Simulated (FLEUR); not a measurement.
# Magnetic state of Ag/2 ML Fe on Ag(111), hcp site, 3 substrate layers from several starts, part 2 of 3

Does Ag/2 ML Fe on Ag(111), hcp site, 3 substrate layers prefer parallel or opposed moments?

FLEUR MaX-R8.1; PBE; all-electron FLAPW film, Dirac cores, scalar-relativistic bands.

So far, largest spin moment in the muffin-tin sphere (μB): step 2 (start 1: ferro ++) 2.82.

**3. Start 2: antiferro +-**

An opposed order shows whether neighbours prefer unlike signs.

The input, inp.xml:

```
<?xml version="1.0" encoding="UTF-8" standalone="no"?>
<fleurInput fleurInputVersion="0.39">
   <comment>
      FeAg2
   </comment>
   <calculationSetup>
      <cutoffs Kmax="3.63" Gmax="10.9" GmaxXC="10.9" numbands="0"/>
      <scfLoop itmax="120" minDistance="0.00002" maxIterBroyd="15" imix="Anderson" alpha="0.03" precondParam="0.0" spinf="2.0" sdNocoIR="T"/>
      <coreElectrons ctail="T" frcor="F" kcrel="0" coretail_lmax="0"/>
      <xcFunctional name="pbe" relativisticCorrections="F"/>
      <magnetism jspins="2"/>
      <soc l_soc="F" theta="0.0" phi="0.0" spav="F"/>
      <expertModes spex="0" secvar="F"/>
      <geometryOptimization l_f="F" forcealpha="1.0" forcemix="BFGS" epsdisp="0.00001" epsforce="0.00001"/>
      <ldaU l_linMix="F" mixParam="0.05" spinf="1.0"/>
   </calculationSetup>
   <cell>
      <bzIntegration valenceElectrons="100.0" mode="hist" fermiSmearingEnergy="0.00293995">
         <kPointListSelection listName="default-1"/>
         <xi:include xmlns:xi="http://www.w3.org/2001/XInclude" href="kpts.xml"> </xi:include>
      </bzIntegration>
      <xi:include xmlns:xi="http://www.w3.org/2001/XInclude" href="sym.xml"> </xi:include>
      <filmLattice scale="1.0" dVac="26.51" dTilda="29.01">
         <bravaisMatrixFilm>
            <row-1>    5.4592016751835271    -0.0000005234163420</row-1>
            <row-2>   -2.7296003842937093     4.7278075968099076</row-2>
         </bravaisMatrixFilm>
         <vacuumEnergyParameters vacuum="1" spinUp="-.25" spinDown="-.25"/>
         <vacuumEnergyParameters vacuum="2" spinUp="-.25" spinDown="-.25"/>
      </filmLattice>
   </cell>
   <atomSpecies>
      <species name="Silver (Ag)" element="Ag" atomicNumber="47">
         <mtSphere radius="2.59" gridPoints="857" logIncrement="0.015"/>
         <atomicCutoffs lmax="10" lnonsphr="8"/>
         <electronConfig flipSpins="F">
            <coreConfig>(1s1/2) (2s1/2) (2p1/2) (2p3/2) (3s1/2) (3p1/2) (3p3/2) (4s1/2) (3d3/2) (3d5/2)</coreConfig>
            <valenceConfig>(4p1/2) (4p3/2) (5s1/2) (4d3/2) (4d5/2)</valenceConfig>
            <stateOccupation state="(5s1/2)" spinUp="0.500000" spinDown="0.500000"/>
         </electronConfig>
         <energyParameters s="5" p="5" d="4" f="4"/>
         <lo type="SCLO" l="1" n="4" eDeriv="0"/>
      </species>
      <species name="Iron (Fe) 2.801" element="Fe" atomicNumber="26">
         <mtSphere radius="2.26" gridPoints="747" logIncrement="0.016"/>
         <atomicCutoffs lmax="8" lnonsphr="6"/>
         <electronConfig flipSpins="F">
            <coreConfig>(1s1/2) (2s1/2) (2p1/2) (2p3/2)</coreConfig>
            <valenceConfig>(3s1/2) (3p1/2) (3p3/2) (4s1/2) (3d3/2) (3d5/2)</valenceConfig>
            <stateOccupation state="(3d3/2)" spinUp="1.4005" spinDown="0.9995"/>
            <stateOccupation state="(3d5/2)" spinUp="3.0" spinDown="0.6"/>
         </electronConfig>
         <energyParameters s="4" p="4" d="3" f="4"/>
         <lo type="SCLO" l="0" n="3" eDeriv="0"/>
         <lo type="SCLO" l="1" n="3" eDeriv="0"/>
      </species>
      <species name="Iron (Fe) -2.801" element="Fe" atomicNumber="26">
         <mtSphere radius="2.26" gridPoints="747" logIncrement="0.016"/>
         <atomicCutoffs lmax="8" lnonsphr="6"/>
         <electronConfig flipSpins="F">
            <coreConfig>(1s1/2) (2s1/2) (2p1/2) (2p3/2)</coreConfig>
            <valenceConfig>(3s1/2) (3p1/2) (3p3/2) (4s1/2) (3d3/2) (3d5/2)</valenceConfig>
            <stateOccupation state="(3d3/2)" spinUp="0.9995" spinDown="1.4005"/>
            <stateOccupation state="(3d5/2)" spinUp="0.6" spinDown="3.0"/>
         </electronConfig>
         <energyParameters s="4" p="4" d="3" f="4"/>
         <lo type="SCLO" l="0" n="3" eDeriv="0"/>
         <lo type="SCLO" l="1" n="3" eDeriv="0"/>
      </species>
   </atomSpecies>
   <atomGroups>
      <atomGroup species="Silver (Ag)">
         <filmPos label="                   1">.0000000000 .0000000000 -10.2652973733</filmPos>
         <force calculate="T" relaxXYZ="TTT"/>
      </atomGroup>
      <atomGroup species="Silver (Ag)">
         <filmPos label="                   2">-1.000/3.000 1.000/3.000 -5.8078958055</filmPos>
         <force calculate="T" relaxXYZ="TTT"/>
      </atomGroup>
      <atomGroup species="Silver (Ag)">
         <filmPos label="                   3">1.000/3.000 -1.000/3.000 -1.3504942377</filmPos>
         <force calculate="T" relaxXYZ="TTT"/>
      </atomGroup>
      <atomGroup species="Iron (Fe) 2.801">
         <filmPos label="                   4">-1.000/3.000 1.000/3.000 2.6725144824</filmPos>
         <force calculate="T" relaxXYZ="TTT"/>
      </atomGroup>
      <atomGroup species="Iron (Fe) -2.801">
         <filmPos label="                   5">1.000/3.000 -1.000/3.000 6.2423356399</filmPos>
         <force calculate="T" relaxXYZ="TTT"/>
      </atomGroup>
      <atomGroup species="Silver (Ag)">
         <filmPos label="                   6">-1.000/3.000 1.000/3.000 10.2652973733</filmPos>
         <force calculate="T" relaxXYZ="TTT"/>
      </atomGroup>
   </atomGroups>
   <output dos="F" band="F" slice="F">
      <bandDOS minEnergy="-.5*Htr" maxEnergy="0.5*Htr" sigma="0.015" storeEVData="T"/>
      <plotting iplot="0" polar="F">
         <plot TwoD="T" vec1="  1.0  0.0  0.0" vec2="  0.0  1.0  0.0" vec3="  0.0  0.0  1.0" zero="  0.0  0.0 -0.5" file="plot"/>
      </plotting>
      <moessbauerParams electricFieldGradient="F" isomerShift="F" coreHyperfine="F" valenceHyperfine="F"/>
   </output>
</fleurInput>
```

The input, crystal.txt:

```
FeAg2
&input film=T cartesian=F /
2.88888511627  -0.00000027698  0.00000000000
-1.44444231826  2.50184803780  0.00000000000
0.00000000000  0.00000000000  1.00000000000
1.8897261246
1.0 1.0 1.0

6
47 0.00000000000  0.00000000000  -10.26529737325
47 0.66666666667  0.33333333333  -5.80789580548
47 0.33333333333  0.66666666667  -1.35049423771
26 0.66666666667  0.33333333333  2.67251448238 : 2.801
26 0.33333333333  0.66666666667  6.24233563993 : -2.801
47 0.66666666667  0.33333333333  10.26529737325

&kpt div1=12 div2=12 div3=1 gamma=T /
```

The run is started by

```bash
$ OMP_NUM_THREADS=1 inpgen -f crystal.txt > inpgen.log  # inp.xml is then edited as shown
$ OMP_NUM_THREADS=1 mpirun -n 4 fleur_MPI > fleur.log
```

The program printed:

```text
[banner, memory and clock lines left out]
Welcome to FLEUR        (www.flapw.de)
      MaX-Release 8.1          (www.max-centre.eu)

 ========== k-point set info ==========
 Selected k-point list: default-1
 k-point list type: mesh
 0 x 0 x 0
 Number of k points: 20

 ------------Calculation Setup---------------------------
 Number of PE/node        :            4
 Number of OMP-threads    :            1
 k-points in parallel     :            4
 pe's per k-point         :            1
 No of k-point loops      :            5
 Eigenvalue solver        :       lapack
 Number of basis functions:          655
 Approximate size of matrices (H+S) per k-point:         0.013 GB
 Iteration:     1   Distance:      62.45466780 me/bohr^3
 Iteration:     2   Distance:     111.28068942 me/bohr^3
 Iteration:     3   Distance:      74.31633465 me/bohr^3
 Iteration:     4   Distance:      49.80366283 me/bohr^3
 Iteration:     5   Distance:      36.77844532 me/bohr^3
 Iteration:     6   Distance:      15.80733428 me/bohr^3
 Iteration:     7   Distance:      29.12435322 me/bohr^3
 Iteration:     8   Distance:      29.46904532 me/bohr^3
 Iteration:     9   Distance:      11.46236751 me/bohr^3
 Iteration:    10   Distance:       7.64772341 me/bohr^3
[... 45 iterations left out ...]
 Iteration:    56   Distance:       0.00006763 me/bohr^3
 Iteration:    57   Distance:       0.00003973 me/bohr^3
 Iteration:    58   Distance:       0.00004447 me/bohr^3
 Iteration:    59   Distance:       0.00002640 me/bohr^3
 Iteration:    60   Distance:       0.00004499 me/bohr^3
 Iteration:    61   Distance:       0.00003263 me/bohr^3
 Iteration:    62   Distance:       0.00002203 me/bohr^3
 Iteration:    63   Distance:       0.00002619 me/bohr^3
 Iteration:    64   Distance:       0.00002520 me/bohr^3
 Iteration:    65   Distance:       0.00000357 me/bohr^3

 ********************************************************************
 Run finished successfully
 Stop message:
   all done
 ********************************************************************

--- out.xml (last complete iteration) ---
<iteration numberForCurrentRun="   65" overallNumber="   65">
         [... left out ...]
         <bandgap value="0.0052590100" units="eV"/>
         <sumValenceSingleParticleEnergies value="-108.5156713763" units="Htr"/>
         <FermiEnergy value="-0.1491547986" units="Htr"/>
         <valenceDensity>
            <mtCharges spin="1">
               <mtCharge atomType="1" total="7.9586395" s="0.2234187" p="3.1155957" d="4.6066233" f="0.0095763"/>
               <mtCharge atomType="2" total="7.9929803" s="0.2193109" p="3.1520363" d="4.6039720" f="0.0131118"/>
               <mtCharge atomType="3" total="8.0313463" s="0.2338140" p="3.1720982" d="4.6050455" f="0.0150376"/>
               <mtCharge atomType="4" total="8.5831473" s="1.1734243" p="3.1271783" d="4.2748510" f="0.0060481"/>
               <mtCharge atomType="5" total="5.9698507" s="1.1539957" p="3.1170559" d="1.6899212" f="0.0069079"/>
               <mtCharge atomType="6" total="7.9753837" s="0.2460540" p="3.1354746" d="4.5803174" f="0.0101577"/>
            </mtCharges>
            <mtCharges spin="2">
               <mtCharge atomType="1" total="7.9579450" s="0.2242317" p="3.1131281" d="4.6076162" f="0.0095467"/>
               <mtCharge atomType="2" total="7.9962914" s="0.2225384" p="3.1515363" d="4.6045791" f="0.0131023"/>
               <mtCharge atomType="3" total="8.0146512" s="0.2423170" p="3.1875309" d="4.5662955" f="0.0139313"/>
               <mtCharge atomType="4" total="5.9913004" s="1.1546852" p="3.1195667" d="1.7081723" f="0.0069205"/>
               <mtCharge atomType="5" total="8.6026118" s="1.1747208" p="3.1260928" d="4.2940700" f="0.0060660"/>
               <mtCharge atomType="6" total="8.0025149" s="0.2399769" p="3.1339785" d="4.6126274" f="0.0116971"/>
            </mtCharges>
            <spinDependentCharge spin="1" total="49.9585952" interstitial="3.3734666" mtSpheres="46.5113478" vacuum1="0.0341441" vacuum2="0.0396367"/>
            <spinDependentCharge spin="2" total="50.0414051" interstitial="3.3962313" mtSpheres="46.5653145" vacuum1="0.0415180" vacuum2="0.0383412"/>
            <totalCharge value="100.0000002429"/>
         </valenceDensity>
         [... left out ...]
         <magneticMomentsInMTSpheres units="muBohr">
            <globalMagMoment atomType="1" vec="0.00000   0.00000   0.00069"/>
            <localMagMoment atomType="1" vec="0.00000   0.00000   0.00069"/>
            <globalMagMoment atomType="2" vec="0.00000   0.00000  -0.00331"/>
            <localMagMoment atomType="2" vec="0.00000   0.00000  -0.00331"/>
            <globalMagMoment atomType="3" vec="0.00000   0.00000   0.01670"/>
            <localMagMoment atomType="3" vec="0.00000   0.00000   0.01670"/>
            <globalMagMoment atomType="4" vec="0.00000   0.00000   2.59185"/>
            <localMagMoment atomType="4" vec="0.00000   0.00000   2.59185"/>
            <globalMagMoment atomType="5" vec="0.00000   0.00000  -2.63276"/>
            <localMagMoment atomType="5" vec="0.00000   0.00000  -2.63276"/>
            <globalMagMoment atomType="6" vec="0.00000   0.00000  -0.02713"/>
            <localMagMoment atomType="6" vec="0.00000   0.00000  -0.02713"/>
         </magneticMomentsInMTSpheres>
         [... left out ...]
         <totalEnergy value="   -23814.7469924138" units="Htr">
            <sumOfEigenvalues value="   -14305.8658826421">
               <coreElectrons value="-14197.3502112659"/>
               <valenceElectrons value="-108.5156713763"/>
            </sumOfEigenvalues>
            <densityCoulombPotentialIntegral value="-38216.9175049591"/>
            <densityEffectivePotentialIntegral value="-39142.0796441914"/>
            <chargeDenXCDenIntegral value="-709.7567822476"/>
            <FockExchangeEnergyValence value="0.0000000000"/>
            <FockExchangeEnergyCore value="0.0000000000"/>
         [... left out ...]
            <tkbTimesEntropy value="0.0040936790"/>
            <freeEnergy value="-23814.7510860928"/>
            <extrapolationTo0K value="-23814.7490392533"/>
         </totalEnergy>
         <densityConvergence units="me/bohr^3">
            <chargeDensity spin="1" distance="0.0000020331"/>
            <chargeDensity spin="2" distance="0.0000019422"/>
            <overallChargeDensity distance="0.0000035730"/>
            <spinDensity distance="0.0000017450"/>
         </densityConvergence>
      </iteration>
```

It took 6.9 min on 4 MPI ranks of Arm Neoverse V1, shared host; peak memory 0.59 GiB.

Spin moment in the muffin-tin sphere by atom:

```
atom  spin moment in the muffin-tin sphere (μB)
 Ag1                                       0.00
 Ag2                                       0.00
 Ag3                                       0.02
 Fe4                                       2.59
 Fe5                                      -2.63
 Ag6                                      -0.03
```

Read from the output:

```
free energy                                                       : -648032.3902 eV
program's band gap on this mesh (in a metal only a level spacing) : 0.005259 eV
magnetization                                                     : -0.0828 μB
final state                                                       : antiferromagnetic
```

It lies 170 meV a seeded atom over the first start, and its largest moment is 2.63 μB against 2.82 μB.

**4. Run 3 (no spin polarisation)**

A spinless run gives the zero against which the gain from the moments is read.

Edit inp.xml of step 3 so:

```diff
@@ -10,3 +10,3 @@
       <xcFunctional name="pbe" relativisticCorrections="F"/>
-      <magnetism jspins="2"/>
+      <magnetism jspins="1"/>
       <soc l_soc="F" theta="0.0" phi="0.0" spav="F"/>
@@ -43,3 +43,3 @@
       </species>
-      <species name="Iron (Fe) 2.801" element="Fe" atomicNumber="26">
+      <species name="Iron (Fe)" element="Fe" atomicNumber="26">
          <mtSphere radius="2.26" gridPoints="747" logIncrement="0.016"/>
@@ -49,17 +49,4 @@
             <valenceConfig>(3s1/2) (3p1/2) (3p3/2) (4s1/2) (3d3/2) (3d5/2)</valenceConfig>
-            <stateOccupation state="(3d3/2)" spinUp="1.4005" spinDown="0.9995"/>
-            <stateOccupation state="(3d5/2)" spinUp="3.0" spinDown="0.6"/>
-         </electronConfig>
-         <energyParameters s="4" p="4" d="3" f="4"/>
-         <lo type="SCLO" l="0" n="3" eDeriv="0"/>
-         <lo type="SCLO" l="1" n="3" eDeriv="0"/>
-      </species>
-      <species name="Iron (Fe) -2.801" element="Fe" atomicNumber="26">
-         <mtSphere radius="2.26" gridPoints="747" logIncrement="0.016"/>
-         <atomicCutoffs lmax="8" lnonsphr="6"/>
-         <electronConfig flipSpins="F">
-            <coreConfig>(1s1/2) (2s1/2) (2p1/2) (2p3/2)</coreConfig>
-            <valenceConfig>(3s1/2) (3p1/2) (3p3/2) (4s1/2) (3d3/2) (3d5/2)</valenceConfig>
-            <stateOccupation state="(3d3/2)" spinUp="0.9995" spinDown="1.4005"/>
-            <stateOccupation state="(3d5/2)" spinUp="0.6" spinDown="3.0"/>
+            <stateOccupation state="(3d3/2)" spinUp="1.200000" spinDown="1.200000"/>
+            <stateOccupation state="(3d5/2)" spinUp="1.800000" spinDown="1.800000"/>
          </electronConfig>
@@ -83,3 +70,3 @@
       </atomGroup>
-      <atomGroup species="Iron (Fe) 2.801">
+      <atomGroup species="Iron (Fe)">
          <filmPos label="                   4">-1.000/3.000 1.000/3.000 2.6725144824</filmPos>
@@ -87,3 +74,3 @@
       </atomGroup>
-      <atomGroup species="Iron (Fe) -2.801">
+      <atomGroup species="Iron (Fe)">
          <filmPos label="                   5">1.000/3.000 -1.000/3.000 6.2423356399</filmPos>
```

Edit crystal.txt of step 3 so:

```diff
@@ -12,4 +12,4 @@
 47 0.33333333333  0.66666666667  -1.35049423771
-26 0.66666666667  0.33333333333  2.67251448238 : 2.801
-26 0.33333333333  0.66666666667  6.24233563993 : -2.801
+26 0.66666666667  0.33333333333  2.67251448238
+26 0.33333333333  0.66666666667  6.24233563993
 47 0.66666666667  0.33333333333  10.26529737325
```

The program printed:

```text
[banner, memory and clock lines left out]
Welcome to FLEUR        (www.flapw.de)
      MaX-Release 8.1          (www.max-centre.eu)

 ========== k-point set info ==========
 Selected k-point list: default-1
 k-point list type: mesh
 0 x 0 x 0
 Number of k points: 20

 [... set-up left out ...]
 Iteration:     1   Distance:      65.83269828 me/bohr^3
 Iteration:     2   Distance:     113.72487601 me/bohr^3
 Iteration:     3   Distance:      65.08741450 me/bohr^3
 Iteration:     4   Distance:      61.15391535 me/bohr^3
 Iteration:     5   Distance:      31.62366237 me/bohr^3
[...]
<FermiEnergy value="-0.1569068596" units="Htr"/>
         [... left out ...]
         <totalEnergy value="   -23814.7132464653" units="Htr">
            <sumOfEigenvalues value="   -14306.4082822302">
               <coreElectrons value="-14197.9473557713"/>
               <valenceElectrons value="-108.4609264589"/>
            </sumOfEigenvalues>
         [... left out ...]
            <freeEnergy value="-23814.7193951838"/>
            <extrapolationTo0K value="-23814.7163208246"/>
         </totalEnergy>
         <densityConvergence units="me/bohr^3">
            <chargeDensity spin="1" distance="0.0000194662"/>
         </densityConvergence>
      </iteration>
```

Run time: 2.9 min. Hardware: 4 MPI ranks; peak memory 0.4 GiB.

This step gave:

* free energy: -648031.5278 eV
* program's band gap on this mesh (in a metal only a level spacing): 0.01606 eV
* final state: non-magnetic (no spin polarisation)

It lies 602 meV a seeded atom over the first start.

**5. Ranking**

Free energies are divided by the number of seeded atoms.

Orders:

```
               start        final state  typed order kept  energy over the lowest (meV a seeded atom)  largest sphere moment (μB)  net moment (μB a primitive cell)  mesh matched  CPU time (s)
            ferro ++      ferromagnetic               yes                                           0                        2.82                             5.606           yes          1326
        antiferro +-  antiferromagnetic               yes                                       170.4                       2.633                           0.08281           yes          1661
no spin polarisation       non-magnetic                 -                                       601.6                           0                                 0           yes         690.6
```

[end of part 2 of 3]

[Logs and program files are shortened in this print: banners, set-up blocks, solver, clock and traceback lines can be left out without a mark of their own.]

[Logs are printed without paths, hosts, clocks, repeated set-up lines and the standing remarks that a program may print on its own settings, such as how far it seeks lower states.]

[Hosts, paths, dates, database ids (printed as entryN), source tags and the programs' standing remarks are cut or masked in the printed files.]

[Where a cell is said to come from a database of computed structures, the database is the Materials Project.]
